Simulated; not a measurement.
Computed results, one entry a study.

**The 1T-SrClI bilayer (AA) under a gate**

The cell holds 6 atoms: 2 I, 2 Sr and 2 Cl. Cell: a = 4.545 Å, b = 4.545 Å, c = 50.011 Å, α = 90.0°, β = 90.0°, γ = 120.0°. Regions: layer 1: 1T-SrClI, 3 atoms (1 I, 1 Sr and 1 Cl); layer 2: 1T-SrClI, 3 atoms (1 I, 1 Sr and 1 Cl). Vacuum lies along c.

| Item | Value |
| --- | --- |
| method | plane-wave DFT, PBE-D3(BJ), built-in PAW (and 1 further level or step) |
| program | unnamed code |
| settings of one run | cutoff 420 eV, 30×30×1 k-mesh, Fermi-Dirac occupations, smearing width 0.05 eV, 2 layers, stack 1T-SrClI bilayer (AA), gates one, above, added electrons 0, PAW set soft 2, distance from the layer to a gate 5 Å |
| cost | 11 runs, 40 min in all on 4 threads of Arm Neoverse V1, shared host (the runs of this entry) |
| notes | The program’s warnings: xc potential rough in thin density. Spin-orbit coupling is left out, which matters for the bands of elements this heavy. |
| gap with uncharged gates | 3.64 eV |
| gate voltage at 11×10¹³ holes per cm² | -12.48 V |
| gate voltage at 6×10¹³ electrons per cm² | +5.81 V |
| total capacitance near 9×10¹³ holes per cm² | 1.84 µF/cm² |

Putting 11×10¹³ holes per cm² on the layer takes -12.48 V on the gate; how far the Fermi level moves against the bands is taken for single layers without spin and with an even electron count alone. Between the first holes and the first electrons the voltage runs over 6.31 V: the drop across the plates for that charge, plus the way of the Fermi level through the region of the 3.64 eV gap. The zero of the voltage lies where the smearing puts the uncharged Fermi level.

[Hosts, paths, dates, database ids (printed as entryN), source tags and the programs' standing remarks are cut or masked in the printed files.]

[Maps of the electrostatic potential energy from the program leave out the sawtooth potential of an applied field or a dipole correction, so their vacuum need not be flat; planar profiles and work functions include it.]
